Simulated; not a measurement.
# MgI2/MgI2 (1T bilayer): the gap up the ladder of methods

Wanted: a ladder of band gaps for MgI2/MgI2 (1T bilayer), from density functionals to G0W0.

Method: density functionals, hybrids and G0W0, plane waves, PAW.

## Step 1: The structure

The cell holds 6 atoms: 2 Mg and 4 I. Its edges and angles: a = 4.129 Å, b = 4.129 Å, c = 43.600 Å, α = 90.0°, β = 90.0°, γ = 120.0°. It derives from I2Mg1. Regions: layer 1 (MgI2), 3 atoms (1 Mg and 2 I); layer 2 (MgI2), 3 atoms (1 Mg and 2 I). Vacuum lies along c.

The structure was relaxed with PBE-D3(BJ). In the band run's own cell and settings the largest force is 0.10 eV/Å. The runs that relaxed it are not among those shown. Spin-orbit coupling is left out unless a step names it. The default PAW set here is soft_2. Its files were made with PBE. The Coulomb interaction is cut off across the vacuum.

## Step 2: PBE on the 6×6×1 mesh

Levels along a band path and on the mesh show where this functional puts the band edges.

This step: DFT, PBE, plane waves, PAW.

The input, input.yaml:

```yaml
crystal:
  lattice:
    - [4.1287607801, 0.0, 0.0]
    - [-2.06438039, 3.5756117217, 0.0]
    - [0.0, 0.0, 43.6]
  atoms:
    - { symbol: Mg, position: [0.0, 0.0, 0.4215036239] }
    - { symbol: I, position: [0.3333333333, 0.6666666667, 0.4599560001] }
    - { symbol: I, position: [0.6666666667, 0.3333333333, 0.3829690009] }
    - { symbol: Mg, position: [0.3333333333, 0.6666666667, 0.5785012685] }
    - { symbol: I, position: [0.0, 0.0, 0.6170309991] }
    - { symbol: I, position: [0.6666666667, 0.3333333333, 0.540040629] }
  periodic: [true, true, false]
kpoints:
  mp_grid: { grid: [6, 6, 1] }
  band_path:
    path:
      - [0, 0, 0]
      - [0.5, 0, 0]
      - [0.3333333333333, 0.3333333333333, 0]
      - [0, 0, 0]
    npoints: 10
hamiltonian:
  xc: pbe
scf:
  occupations: { method: fermi_dirac, width: 0.02 }
  n_extra_bands: 6
output:
  eigenvalues: true
  forces: true
  stress: true
  write_density: true
  write_potential: true
  elf: true
  volumetric_format: npy
```

On the command line:

```console
dft run input.yaml --threads 4 --pin off --max-ram 17510MiB --backend cpu --events-out ev --progress --plain --runs-dir out
```

Numbers of over 12 decimals in the logs are rounded to 6 here.

The log of the run:

```text
scf.n_extra_bands = 6 over 44 filled bands (N_el = 88.0): the run solves 50 bands
Engine: dft, aarch64-unknown-linux-gnu
Pseudopotentials: kind: paw
Pseudopotential: Mg, paw, valence charge 10, recommended cutoff 420 eV (normal), Mg.paw
Pseudopotential: I, paw, valence charge 17, recommended cutoff 420 eV (normal), I.paw
Functional definition: PBE
  parameter kappa = 0.804
  parameter beta = 0.066725
  exchange = pbe_x(kappa = kappa, mu = beta*pi^2/3)
  correlation = pbe_c(beta = beta)
Crystal: 6 atoms, lattice volume = 643.660 Å³
Basis set: ecut = 420 eV, 12409 PW (Γ), exchange–correlation on 60×60×600 points (8 copies of the dense FFT grid, shifted against one another)
Bands: 50, of which v1, the nominal top of the filled ones, is band 44 counted from 1 (43 counted from 0)
Symmetry: 6 space group operations
Space group: P3m1 (ITA 156), of the structure as read, at distance tolerance 8.6e-5 Å
k-points: 7 of 36 (time reversal used)
Non-local potential: Mg, projectors of the file, l = 0: 3, l = 1: 2, l = 2: 1
Non-local potential: I, projectors of the file, l = 0: 2, l = 1: 2, l = 2: 2, l = 3: 2
PAW form: soft (Blöchl's): semilocal exchange-correlation on the pseudo side does not see the compensation charge
PAW one-centre angular grid: Mg, 110 points (default); XC on 64 Gauss nodes
PAW one-centre angular grid: I, 590 points (default); XC on 64 Gauss nodes
Initial density: superposition of atomic densities (neutral atoms: chi_scale 0, normalization atom), corrected by the library's trained network
Initial wavefunctions: pseudopotential atomic-orbital guess
Functional: x = pbe(κ = 0.804, μ = 0.219515), c = pbe(β = 0.066725)
SCF iter   1: F=—  HF=-33905.568697 eV  |F-HF|=—  |Δ(HF+E_count)|=         —  Δρ=5.10e-4  dr2=5.08e-3  ethr=1.77e-3  ⟨swp⟩=23.9  Hψ=2459  notcnv=0
preconditioner: auto → Resta (q_TF=auto, 1.958 Å⁻¹)  ε∞=1.8  [insulator: Δε(μ)=3.527 eV  Ē_g=9.455 eV  σ=0.020 eV  W_gap=1.00  n_scr=92 (ndim 8)  ℏωp=8.3 eV  f_vac=0.681  D(μ)=0.00/eV (n_scr^D=0)  ε∞_Penn≈1.8  vacuum switching on, ρ_ref=6.5e-3 e/Å³]
SCF iter   2: F=—  HF=-33905.565332 eV  |F-HF|=—  |Δ(HF+E_count)|=   3.37e-3  Δρ=2.86e-4  dr2=9.50e-4  ethr=5.77e-6  ⟨swp⟩=4.3  Hψ=945  notcnv=0  defer=10
SCF iter   3: F=—  HF=-33905.565517 eV  |F-HF|=—  |Δ(HF+E_count)|=   1.85e-4  Δρ=1.30e-4  dr2=2.31e-4  ethr=1.08e-6  ⟨swp⟩=3.0  Hψ=525  notcnv=0  defer=10
SCF iter   4: F=—  HF=-33905.565651 eV  |F-HF|=—  |Δ(HF+E_count)|=   1.34e-4  Δρ=4.70e-5  dr2=2.97e-5  ethr=2.63e-7  ⟨swp⟩=3.1  Hψ=506  notcnv=0  defer=10
SCF iter   5: F=—  HF=-33905.565622 eV  |F-HF|=—  |Δ(HF+E_count)|=   2.86e-5  Δρ=1.67e-5  dr2=1.77e-6  ethr=3.38e-8  ⟨swp⟩=2.6  Hψ=470  notcnv=0  defer=10
SCF iter   6: F=—  HF=-33905.565626 eV  |F-HF|=—  |Δ(HF+E_count)|=   3.74e-6  Δρ=4.95e-6  dr2=3.14e-7  ethr=2.01e-9  ⟨swp⟩=3.0  Hψ=662  notcnv=0  defer=10
SCF iter   7: F=-33905.565627 eV  HF=-33905.565626 eV  |F-HF|=1.91e-7  |Δ(HF+E_count)|=   1.52e-7  Δρ=2.11e-6  dr2=6.64e-8  ethr=1.14e-10  ⟨swp⟩=27.4  Hψ=3428  notcnv=0
SCF 1 converged in 7 iterations: F = -33905.565627 eV  dr2 = 6.64e-8
[...]
NSCF: frozen V_eff on 31 k-points
WARN: The input density's exchange-correlation potential varies sharply where the density is thin. Do not read a vacuum level from v_tot or v_xc, or from such a field of the output density. On a cell that repeats whose density bears no net charge and no dipole along the vacuum's axis use v_es (v_loc + v_h of the components); under efield.dipole_correction with no amplitude use v_es + v_field, which holds any external [...]
SCF converged after 7 iterations
Free energy (F): -33905.565627 eV
Harris-Foulkes:  -33905.565626 eV  (|F-HF|=1.91e-7)
Internal energy: -33905.565627 eV  (E = F + TS)
E sigma→0 (E₀):  -33905.565627 eV
Fermi energy:    -4.556979 eV
--- Per-component energies (eV) ---
  E_band       = -3232.809703
  E_kinetic    = 908.168304
  E_local      = -323194.769039  (includes V_loc(G=0)·N_el)
  E_nonlocal   = -171.205424
  E_hartree    = 160771.090695
  E_xc         = -570.587578
  E_vxc        = -589.711895  (∫ρ·V_xc dr)
  E_paw        = -19852.594283  (= ΣΔE_a)
  E_vpaw       = -1727.506830  (= ΣTr[D̂ρ^β])
  E_aug_tail   = -0.000062  (compensation charges beyond the density's cutoff)
  E_ewald      = 148204.331760
  E_smearing   = -0.000000  (= −TS)
  E_closure    = 0.000000  (closes the sum)
  Σ components = -33905.565627   (vs F -33905.565627, Δ=0.00e0)
--- Forces (eV/Å), atoms counted from 1 ---
  atom   1  Mg     0.00000000     0.00000000    -0.02614364
  atom   2  I     -0.00000000     0.00000000    -0.00669353
  atom   3  I      0.00000000    -0.00000000    -0.10265195
  atom   4  Mg     0.00000000     0.00000000     0.02658077
  atom   5  I      0.00000000     0.00000000     0.10239304
  atom   6  I     -0.00000000     0.00000000     0.00648499
  max |Σ_I F_I| component: 3.03e-5 eV/Å
--- 2D stress c σ (N/m, compression-positive) ---
        1.945622      -0.000000       0.000000
       -0.000000       1.945622       0.000000
        0.000000       0.000000       0.000000
  P = ½ c Tr σ = 1.9456 N/m
--- Band table (eV; the first three rows and the last of 7) ---
  k-point 0: bands = [... 40 lower, -6.3805, -6.3805, -6.3266, -6.3266, -2.3708, -1.8828 (-1.8828°), -1.4303 (-1.4303°), -1.3668 (-1.3668°), ... 2 higher]
  k-point 1: bands = [... 40 lower, -6.8930, -6.6035, -6.4892, -6.4053, -1.6279 (-1.6279°), -1.5064 (-1.5064°), -0.8404 (-0.8404°), -0.7248 (-0.7249°), ... 2 higher]
  k-point 2: bands = [... 40 lower, -7.0810, -6.8005, -6.7602, -6.6448, -2.3233, -2.2038, -0.9825, -0.7619, ... 2 higher]
  k-point 6: bands = [... 40 lower, -7.3516, -7.1720, -7.1646, -6.9946, -1.9716, -1.9145, -0.2631, 0.0122, ... 2 higher]
  ° read free of the cell's end (the report's vacuum.weakly_bound_levels)
```

Run time: 22 s. Hardware: 4 threads of Arm Neoverse V1, shared host; peak memory 1.4 GiB; 85 s of CPU time.

This step gave:

| Property | Result |
| --- | --- |
| filled bands | 44 |
| gap | 3.545 eV |
| valence top at | Γ |
| conduction bottom at | M |
| least direct gap | 3.956 eV |
| cell height | 43.60 Å |
| thickness between outer atoms | 10.21 Å |
| ionisation potential (top face) | 6.324 eV |
| electron affinity (top face) | 2.779 eV |

Over mesh and path the gap is 3.545 eV, from k = Γ to k = (0.500, 0.000, 0.000). The least direct gap found is 3.956 eV, at k = Γ. The program's warnings for this run: xc potential rough in thin density.

## Step 3: PBE+SOC on the 6×6×1 mesh

This run has two-component orbitals with spin-orbit coupling.

This step: DFT, PBE with spin-orbit coupling, plane waves, PAW.

input.yaml, the sections that differ from step 2:

```yaml
kpoints:
  mp_grid: { grid: [6, 6, 1] }
  band_path:
    path: [[0.0, 0.0, 0.0], [0.5, 0.0, 0.0], [0.3333333333, 0.3333333333, 0.0]]
    npoints: 1
scf:
  occupations: { method: fixed }
  n_extra_bands: 12
magnetization:
  noncollinear: true
  spin_orbit: true
# crystal, hamiltonian, output: as in step 2
```

The log of the run:

```text
[...]
non-collinear run that drives no moment, with spin-orbit: no starting moment large enough to seed its density (crystal.atoms[].spin), no starting occupations that ask for one, no magnetisation constraint and no magnetic field, so the semilocal B_xc is pinned to zero
Crystal: 6 atoms, lattice volume = 643.660 Å³
Basis set: ecut = 420 eV, 12409 PW (Γ), exchange–correlation on 60×60×600 points (8 copies of the dense FFT grid, shifted against one another)
Bands: 100, of which v1, the nominal top of the filled ones, is band 88 counted from 1 (87 counted from 0)
Symmetry: 6 space group operations + 6 with time reversal
[...]
k-points: 7 of 36 (time reversal used)
Projection manifold: j_resolved (fully-relativistic pseudo-atomic orbitals)
[...]
iter 1 solved again at ethr=1.23e-3 eV; its pass at ethr=3.10e-3 eV (dr2=1.08e0 eV) is discarded
[...]
atom   5  I      0.00000000    -0.00000000     0.11402240
  atom   6  I     -0.00000000     0.00000000    -0.00494719
  max |Σ_I F_I| component: 6.53e-6 eV/Å
--- 2D stress c σ (N/m, compression-positive) ---
        2.039353      -0.000000       0.000000
       -0.000000       2.039353       0.000000
        0.000000       0.000000       0.000000
  P = ½ c Tr σ = 2.0394 N/m
--- Band table (eV; the first three rows and the last of 7) ---
  k-point 0: bands = [... 84 lower, -6.0173, -6.0173, -5.9605, -5.9605, -2.3583, -2.3583, -1.8694 (-1.8694°), -1.8694 (-1.8694°), ... 8 higher]
  k-point 1: bands = [... 84 lower, -6.3280, -6.3148, -6.1640, -6.1582, -1.6204 (-1.6204°), -1.6154 (-1.6154°), -1.4999 (-1.4999°), -1.4954 (-1.4954°), ... 8 higher]
  k-point 2: bands = [... 84 lower, -6.5728, -6.5603, -6.3959, -6.3911, -2.3193, -2.3079, -2.2006, -2.1878, ... 8 higher]
  k-point 6: bands = [... 84 lower, -7.0503, -7.0267, -6.9576, -6.9091, -1.9740, -1.9734, -1.9141, -1.9036, ... 8 higher]
  ° read free of the cell's end (the report's vacuum.weakly_bound_levels)
[key lines of the parts left out:]
SCF converged after 9 iterations
Magnetization: |M| = 0.0000 μB,  M = (+0.0000, +0.0000, +0.0000) μB
Free energy (F): -33917.787066 eV
Fermi energy:    -5.960499 eV
```

The job ended after 94 s (4 threads; peak memory 4.1 GiB).

This step gave:

```yaml
gap: 3.189 eV
valence_top_at: Γ
conduction_bottom_at: M
least_direct_gap: 3.602 eV
cell_height: 43.60 Å
thickness_between_outer_atoms: 10.21 Å
ionisation_potential_top_face: 5.957 eV
electron_affinity_top_face: 2.768 eV
```

Over mesh and listed points the gap is 3.189 eV, from k = Γ to k = (0.500, 0.000, 0.000). The least direct gap found is 3.602 eV, at k = Γ. PBE+SOC against PBE: 3.189 − 3.545 = −0.356 eV, with the same mesh, set of files (read in its fully relativistic form for the spin-orbit run) and cutoff, and both edges at the same k points. The spin-orbit run sees mesh and listed points alone, so its gap is an upper bound: the coupling can move an edge off these points, the more so as this crystal has no centre of inversion, and the change over the zone, its sign included where it is small, is not known.

## Step 4: HSE06 on the 3×3×1 mesh

HSE06 mixes in a quarter of exact exchange at short range.

This step: DFT, HSE06, plane waves, PAW.

Changes to input.yaml since step 3:

```diff
@@ -14,3 +14,3 @@
 kpoints:
-  mp_grid: { grid: [6, 6, 1] }
+  mp_grid: { grid: [3, 3, 1] }
   band_path:
@@ -19,13 +19,8 @@
 hamiltonian:
-  xc: pbe
+  xc: hse06
 scf:
   occupations: { method: fixed }
-  n_extra_bands: 12
-magnetization:
-  noncollinear: true
-  spin_orbit: true
+  n_extra_bands: 6
 output:
   eigenvalues: true
-  forces: true
-  stress: true
   write_density: true
```

The log of the run:

```text
[...]
davidson cushion auto → on  (no smearing: the cushion is to keep the highest requested band from converging to the state above it; pin scf.eigensolver.cushion to override)
Crystal: 6 atoms, lattice volume = 643.660 Å³
Basis set: ecut = 420 eV, 12409 PW (Γ)
Bands: 50, of which v1, the nominal top of the filled ones, is band 44 counted from 1 (43 counted from 0)
Symmetry: 6 space group operations
[...]
k-points: 3 of 9 (time reversal used)
[...]
Internal energy: -33925.135667 eV  (E = F + TS)
E sigma→0 (E₀):  -33925.135667 eV
Fermi energy:    -6.979285 eV
[...]
--- Band table (eV) ---
  k-point 0: bands = [... 40 lower, -7.0383, -7.0383, -6.9793, -6.9793, -1.9793, -1.4892, -1.0817, -1.0089, ... 2 higher]
  k-point 1: bands = [... 40 lower, -7.7766, -7.4726, -7.4412, -7.3172, -1.9898, -1.8704, -0.6623, -0.4405, ... 2 higher]
  k-point 2: bands = [... 40 lower, -8.0654, -7.8748, -7.8632, -7.6835, -1.6321, -1.5648, 0.0895, 0.3808, ... 2 higher]
  the weakly bound empty levels are not read free of the cell's end (exact_exchange)
[key lines of the parts left out:]
Free energy (F): -33925.135667 eV
```

Elapsed: 2.1 min, on 4 threads; peak memory 5 GiB.

This step gave:

- gap: 4.500 eV
- valence top at: Γ
- conduction bottom at: M
- least direct gap: 4.972 eV
- ionisation potential (top face): 6.976 eV
- electron affinity (top face): 2.476 eV
- exact-exchange fraction: 0.25

Over mesh and listed points the gap is 4.500 eV, from k = Γ to k = (0.500, 0.000, 0.000). The least direct gap found is 4.972 eV, at k = (0.500, 0.000, 0.000). On the 3×3×1 mesh alone the same run gives 4.989 eV, so that mesh misses an edge of HSE06: 4.989 − 4.500 = +0.489 eV. HSE06 against PBE: 4.500 − 3.545 = +0.955 eV. The runs also differ in mesh (6×6×1 and 3×3×1), so how much of this comes from the functional alone is not known. The program's warnings for this run: xc potential rough in thin density.

## Step 5: G0W0@PBE, 3×3×1 mesh, 949 empty bands, screening to 75 eV

G0W0 replaces the xc potential by a self-energy built once from the orbitals of the start. Levels are corrected in the window of bands that the input names, at points of the mesh.

This step: G0W0 on PBE, plane waves, PAW.

Changes to input.yaml since step 4:

```diff
@@ -15,15 +15,12 @@
   mp_grid: { grid: [3, 3, 1] }
-  band_path:
-    path: [[0.0, 0.0, 0.0], [0.5, 0.0, 0.0], [0.3333333333, 0.3333333333, 0.0]]
-    npoints: 1
 hamiltonian:
-  xc: hse06
+  xc: pbe
 scf:
   occupations: { method: fixed }
-  n_extra_bands: 6
-output:
-  eigenvalues: true
-  write_density: true
-  write_potential: true
-  elf: true
-  volumetric_format: npy
+  convergence: { dr2_threshold: 1.0e-10 }
+gw:
+  n_empty_bands: 949
+  ecut_chi: 75.0
+  qp_bands: [v2, c2]
+  qp_kpoints: band_edges
+  screening: { model: contour_deformation }
```

The log of the run:

```text
[...]
Crystal: 6 atoms, lattice volume = 643.660 Å³
Basis set: ecut = 420 eV, 12409 PW (Γ)
Bands: 53, of which v1, the nominal top of the filled ones, is band 44 counted from 1 (43 counted from 0)
Symmetry: 6 space group operations
[...]
k-points: 3 of 9 (time reversal used)
[...]
1    45     -2.3106    -6.4259    -3.4771   -10.5927  0.8061    -1.6146    -1.6209  root
     1    46     -2.1901    -6.3068    -3.5081   -10.5162  0.8055    -1.4822    -1.4889  root
     2    43     -7.1329   -16.9568     1.8604   -13.9760  0.7822    -8.2743    -8.2532  root
     2    44     -6.9626   -17.1378     1.8057   -14.2231  0.7836    -8.0920    -8.0715  root
     2    45     -1.9587    -6.7923    -3.4126   -10.8967  0.8053    -1.2605    -1.2669  root
     2    46     -1.9035    -7.0071    -3.4365   -11.1626  0.8041    -1.1775    -1.1845  root
[key lines of the parts left out:]
SCF converged after 11 iterations
Free energy (F): -33905.282278 eV
Fermi energy:    -6.294252 eV
```

Run time: 12 min. Hardware: 4 threads; peak memory 13 GiB.

This step gave:

- bands summed: 993
- plane waves in the screening matrix: 895
- G0W0 gap over the corrected points: 5.698 eV
- k of the valence top: 0, 0, 0
- k of the conduction bottom: 0, 0, 0
- starting gap on the mesh: 3.943 eV
- Z at the valence top: 0.7866
- Z at the conduction bottom: 0.8177
- least direct G0W0 gap over the corrected points: 5.698 eV

Over all 3 irreducible mesh points the G0W0 gap is 5.698 eV, direct, at k = Γ. The PBE gap of this run on the mesh is 3.943 eV. The two states that bound the G0W0 gap lie that far apart at the start, so the correction of the gap is 5.698 − 3.943 = +1.755 eV.

## Step 6: Gap and time by level

Each gap is the least one over the points named; times are wall times on shared hosts, not benchmarks. A G0W0 time includes the run's own self-consistent start. Runs with listed points see these and the mesh alone, so an edge that moves elsewhere is missed. Rows marked * are further runs, not shown as steps, whose inputs differ from the G0W0 step on the same start in the columns given; solver thresholds can differ too.

```tsv
level	mesh	files, cutoff	bands summed, screening	points	gap (eV)	valence top	conduction bottom	least direct gap (eV)	time
PBE	6×6×1	soft_2 PAW, 420 eV	-	mesh and path	3.545	Γ	(0.500, 0.000, 0.000)	3.956	22 s
PBE+SOC	6×6×1	soft_2 PAW, 420 eV	-	mesh and listed points	3.189	Γ	(0.500, 0.000, 0.000)	3.602	94 s
HSE06	3×3×1	soft_2 PAW, 420 eV	-	mesh and listed points	4.500	Γ	(0.500, 0.000, 0.000)	4.972	2.1 min
G0W0@PBE*	3×3×1	soft_2 PAW, 420 eV	427, 41 eV	all 3 irreducible mesh points	5.506	Γ	Γ	5.506	2.1 min
G0W0@PBE	3×3×1	soft_2 PAW, 420 eV	993, 75 eV	all 3 irreducible mesh points	5.698	Γ	Γ	5.698	12 min
```

## Step 7: Summary of results

| Property | Result |
| --- | --- |
| PBE, over mesh and path | 3.545 eV |
| PBE+SOC, over mesh and listed points | 3.189 eV |
| HSE06, over mesh and listed points | 4.500 eV |
| G0W0@PBE (993 bands, 3×3×1), over all 3 irreducible mesh points | 5.698 eV |
| known limits | finite bands, screening cutoff and k mesh; no spin-orbit coupling in G0W0 |

The rows run from 3.189 eV (PBE+SOC) to 5.698 eV (G0W0@PBE (993 bands, 3×3×1)). They differ in mesh, bands and screening cutoff of G0W0 and the points over which the gap was sought as well as in level, so only pairs that share these are like for like. PBE+SOC against PBE: 3.189 − 3.545 = −0.356 eV, with the same mesh, set of files (read in its fully relativistic form for the spin-orbit run) and cutoff, and both edges at the same k points. The spin-orbit run sees mesh and listed points alone, so its gap is an upper bound: the coupling can move an edge off these points, the more so as this crystal has no centre of inversion, and the change over the zone, its sign included where it is small, is not known. G0W0@PBE (993 bands, 3×3×1) moves the gap of its own start on the mesh by 5.698 − 3.943 = +1.755 eV, between the same two levels. Over mesh and path, PBE puts the conduction bottom at k = (0.500, 0.000, 0.000), where no G0W0 correction was computed. The G0W0 gap over the whole zone is therefore not known from this run; at its settings it can only be equal to or under the 5.698 eV found, and no correction is carried over from another point. For the start itself the gap is 3.545 eV over mesh and path and 3.943 eV on the mesh of the G0W0 run, in runs that differ in mesh (6×6×1 and 3×3×1). What spin-orbit coupling does to the G0W0 levels was not computed, so no sum with the G0W0 gap is formed. For G0W0@PBE: from 427 bands and 41 eV to 993 bands and 75 eV the gap moves by 5.698 − 5.506 = +0.192 eV; bands and screening cutoff rise together, so their parts are not told apart. Two runs can't test a law of convergence, so the limit is not known. The G0W0 runs are scalar-relativistic. No pair of G0W0 runs that differ in the mesh alone is shown (3×3×1 is a supercell whose nearest images lie 12 Å apart), so the error from the mesh is not known here. G0W0 is shown with one set of atomic data (soft_2 PAW), so the error from the files is not known here.

[Paths, hosts, dates, memory and timing lines, banners, echoed tables and standing remarks are left out of the program output.]

[Logs are printed without paths, hosts, clocks, repeated set-up lines and the standing remarks that a program may print on its own settings, such as how far it seeks lower states.]

[Runs of the session that timed out or met a known fault of the program may be left out.]

[Cells called generated may have been cut or substituted from an entry of the Crystallography Open Database or the Materials Project.]

[Hosts, paths, dates, database ids (printed as entryN), source tags and the programs' standing remarks are cut or masked in the printed files.]
